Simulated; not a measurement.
# Simulated STM of V monolayer on Au(111), started ferromagnetic, part 5 of 5

Wanted: filled- and empty-state images of V monolayer on Au(111), started ferromagnetic.

Plane-wave DFT, PBE, built-in PAW (the session's first sound run).

So far, work function, upper face (eV): step 2 (relaxing the slab, PBE) 4.50; step 3 (images and spectra, PBE) 4.48; step 4 (another functional: hamiltonian.xc = "rpbe") 4.36.

In doubt: warnings of the run leave room for a lower electronic state (steps 2, 3, 4, 6), so energies may not be the lowest and differences between runs may mislead.

## 6. Varying the input: scf.convergence.dr2_threshold = 1e-08 (continued)

Level of this step: plane-wave DFT, PBE, built-in PAW; Tersoff-Hamann images.

Tip height over the top atom over a1 and a2. Constant current at the density 3.181e-04 e/Å^3, sample bias -0.5 V, tip polarisation 0.4 along the up spin.

Ten even steps from '_' (2.957 Å) to '@' (3.041 Å):
```
@@@@##++--::--==##%%@@@@##++--::--==##%%
@@@@%%++--::::--++%%@@@@%%++--::::--++%%
%%@@##++--....::==##%%@@##++--....::==##
##%%##++--..__..--**##%%##++--..__..--**
**####++--..____::==**####++--..____::==
++****++--..____..--++****++--..____..--
==****++--..____..::==****++--..____..::
==++++++--::______::==++++++--::______::
--==++++==::..__..::--==++++==::..__..::
--==++++==--::....::--==++++==--::....::
--========----::::::--========----::::::
==============------==============------
========================================
++++++====++++++****++++++====++++++****
****++====++++**####****++====++++**####
##**++====++++####%%##**++====++++####%%
%%##**++====++##%%%%%%##**++====++##%%%%
@@%%**++====++**%%@@@@%%**++====++**%%@@
@@@@##++==--==**%%@@@@@@##++==--==**%%@@
@@@@##++------++##@@@@@@##++------++##@@
```
Columns: a1 from 0 to 0.95; rows upwards: a2 from 0 to 0.95.

Tip height over the top atom over a1 and a2. Constant current at the density 7.370e-04 e/Å^3, sample bias +0.5 V.

Values in Å, 12 rows by 16 columns, each cell a mean:
```
3.004 3.004 3.003 3.001 2.999 3.000 3.002 3.004 3.004 3.004 3.003 3.001 2.999 3.000 3.002 3.004
3.004 3.004 3.002 3.001 3.000 3.000 3.001 3.003 3.004 3.004 3.002 3.001 3.000 3.000 3.001 3.003
3.002 3.002 3.002 3.001 3.000 3.000 3.001 3.001 3.002 3.002 3.002 3.001 3.000 3.000 3.001 3.001
3.001 3.000 3.000 3.000 3.000 3.000 3.000 3.000 3.001 3.000 3.000 3.000 3.000 3.000 3.000 3.000
2.999 2.998 2.998 2.999 2.999 3.000 3.000 2.999 2.999 2.998 2.998 2.999 2.999 3.000 3.000 2.999
2.998 2.996 2.996 2.997 2.999 3.000 3.000 2.999 2.998 2.996 2.996 2.997 2.999 3.000 3.000 2.999
2.998 2.996 2.995 2.995 2.997 3.000 3.001 3.001 2.998 2.996 2.995 2.995 2.997 3.000 3.001 3.001
2.999 2.996 2.994 2.995 2.997 3.000 3.002 3.002 2.999 2.996 2.994 2.995 2.997 3.000 3.002 3.002
3.001 2.998 2.995 2.995 2.997 3.000 3.002 3.003 3.001 2.998 2.995 2.995 2.997 3.000 3.002 3.003
3.003 3.000 2.997 2.996 2.997 3.000 3.002 3.004 3.003 3.000 2.997 2.996 2.997 3.000 3.002 3.004
3.004 3.002 3.000 2.997 2.998 3.000 3.003 3.004 3.004 3.002 3.000 2.997 2.998 3.000 3.003 3.004
3.005 3.003 3.001 2.999 2.998 3.000 3.002 3.004 3.005 3.003 3.001 2.999 2.998 3.000 3.002 3.004
```
Columns: a1 from 0 to 0.95; rows upwards: a2 from 0 to 0.95.

Tip height over the top atom over a1 and a2. Constant current at the density 5.399e-04 e/Å^3, sample bias +0.5 V, tip polarisation 0.4 along the up spin.

Values in Å, 12 rows by 16 columns, each cell a mean:
```
3.034 3.029 3.015 2.997 2.986 2.992 3.008 3.025 3.034 3.029 3.015 2.997 2.986 2.992 3.008 3.025
3.027 3.026 3.015 2.999 2.986 2.987 2.999 3.015 3.027 3.026 3.015 2.999 2.986 2.987 2.999 3.015
3.016 3.019 3.012 2.999 2.985 2.982 2.989 3.003 3.016 3.019 3.012 2.999 2.985 2.982 2.989 3.003
3.002 3.007 3.004 2.996 2.985 2.980 2.983 2.991 3.002 3.007 3.004 2.996 2.985 2.980 2.983 2.991
2.992 2.996 2.995 2.992 2.985 2.981 2.982 2.986 2.992 2.996 2.995 2.992 2.985 2.981 2.982 2.986
2.986 2.987 2.987 2.987 2.986 2.985 2.985 2.986 2.986 2.987 2.987 2.987 2.986 2.985 2.985 2.986
2.988 2.984 2.981 2.982 2.987 2.992 2.994 2.993 2.988 2.984 2.981 2.982 2.987 2.992 2.994 2.993
2.997 2.987 2.981 2.980 2.988 2.998 3.004 3.004 2.997 2.987 2.981 2.980 2.988 2.998 3.004 3.004
3.008 2.996 2.984 2.981 2.989 3.002 3.013 3.016 3.008 2.996 2.984 2.981 2.989 3.002 3.013 3.016
3.022 3.008 2.993 2.984 2.989 3.004 3.019 3.026 3.022 3.008 2.993 2.984 2.989 3.004 3.019 3.026
3.031 3.018 3.001 2.988 2.989 3.003 3.020 3.031 3.031 3.018 3.001 2.988 2.989 3.003 3.020 3.031
3.035 3.026 3.009 2.993 2.987 2.999 3.016 3.031 3.035 3.026 3.009 2.993 2.987 2.999 3.016 3.031
```
Columns: a1 from 0 to 0.95; rows upwards: a2 from 0 to 0.95.

```csv
quantity,this run,earlier run,difference
"work function, upper face (eV)",4.477,4.477,-7.8e-4
"work function, lower face (eV)",5.155,5.154,6.5e-4
dipole along the normal (e·Å),0.05403,0.05392,1.1e-4
total moment (μB),3.503,3.503,-3.1e-5
decay constant at -0.5 V (Å⁻¹),1.204,1.204,-3.9e-7
"corrugation at -0.5 V, setpoint from 3 Å (Å)",0.04107,0.04107,-1.9e-6
"corrugation at -0.5 V, setpoint from 3 Å, polarised tip (Å)",0.08427,0.08427,-1.5e-6
decay constant at +0.5 V (Å⁻¹),1.062,1.062,9.6e-7
"corrugation at +0.5 V, setpoint from 3 Å (Å)",0.01060,0.01060,7.8e-7
```

Nothing in the table moves by 0.01 in its unit (for the dipole 0.5 % and 5e-5 e·Å).

## 7. Results

* work function: 4.48 eV
* filled states, sample bias -0.1 V, setpoint the mean density at 3 Å: corrugation 0.040 Å, highest over V
* filled states, sample bias -0.1 V, setpoint the mean density at 5 Å: corrugation 0.0034 Å, too flat to name a site
* filled states, sample bias -0.5 V, setpoint the mean density at 3 Å: corrugation 0.041 Å, highest over V
* filled states, sample bias -0.5 V, setpoint the mean density at 5 Å: corrugation 0.0042 Å, too flat to name a site
* filled states, sample bias -1 V, setpoint the mean density at 3 Å: corrugation 0.011 Å, highest 1.6 Å off the nearest upper atom (V)
* filled states, sample bias -1 V, setpoint the mean density at 5 Å: corrugation 0.0038 Å, too flat to name a site
* empty states, sample bias +0.1 V, setpoint the mean density at 3 Å: corrugation 0.052 Å, highest over Au
* empty states, sample bias +0.1 V, setpoint the mean density at 5 Å: corrugation 0.019 Å, highest over Au
* empty states, sample bias +0.5 V, setpoint the mean density at 3 Å: corrugation 0.011 Å, highest over V
* empty states, sample bias +0.5 V, setpoint the mean density at 5 Å: corrugation 0.0033 Å, too flat to name a site
* empty states, sample bias +1 V, setpoint the mean density at 3 Å: corrugation 0.019 Å, highest over V
* empty states, sample bias +1 V, setpoint the mean density at 5 Å: corrugation 0.0023 Å, too flat to name a site

The bright spots lie over V or, by bias and height, over a site between the upper atoms in the filled states and over Au or, by bias and height, over V in the empty states, with corrugations from 0.0023 to 0.052 Å. Between 3 and 5 Å the density falls as exp(−2κz) with κ from 1.05 to 1.30 Å⁻¹, so the current drops by a factor of 8.2 to 13 per ångström. A spin-polarised tip changes the corrugation; over all biases run the largest change is from 0.011 to 0.058 Å. Windows of 0.1 eV or less hold few states of the mesh, so their images are sensitive to sampling. The Tersoff-Hamann model takes an s-wave tip and leaves out forces between tip and sample. The in-plane cell was held at the value typed in, not relaxed. The program found another magnetic order that lies lower in at least one run, so the order shown is not the ground state. Spin-orbit coupling is left out, which matters for the bands of elements this heavy. The program flags that a lower electronic or magnetic state may exist in some of these runs, so differences between them are in doubt.

Measured cost of this study's runs, whether or not they are used above (VAu4, 10 atoms, cutoff 420 eV), all on 4 threads of Intel Xeon Platinum 8375C at 2.90GHz (Ice Lake), shared host:

| run | level | k-mesh | wall time |
| --- | --- | --- | --- |
| relaxation of atoms | PBE, spin-polarised | 6×11×1 | 5.2 min |
| SCF and DOS | PBE, spin-polarised | 12×24×1 | 12 min |
| SCF | RPBE, spin-polarised | 12×24×1 | 10 min |
| SCF (altered settings) | PBE, spin-polarised | 3×6×1 | 4.7 min |
| SCF (altered settings) | PBE, spin-polarised | 12×24×1 | 12 min |

[Logs are printed without paths, hosts, clocks, repeated set-up lines and the standing remarks that a program may print on its own settings, such as how far it seeks lower states.]

[Hosts, paths, dates, database ids (printed as entryN), source tags and the programs' standing remarks are cut or masked in the printed files.]
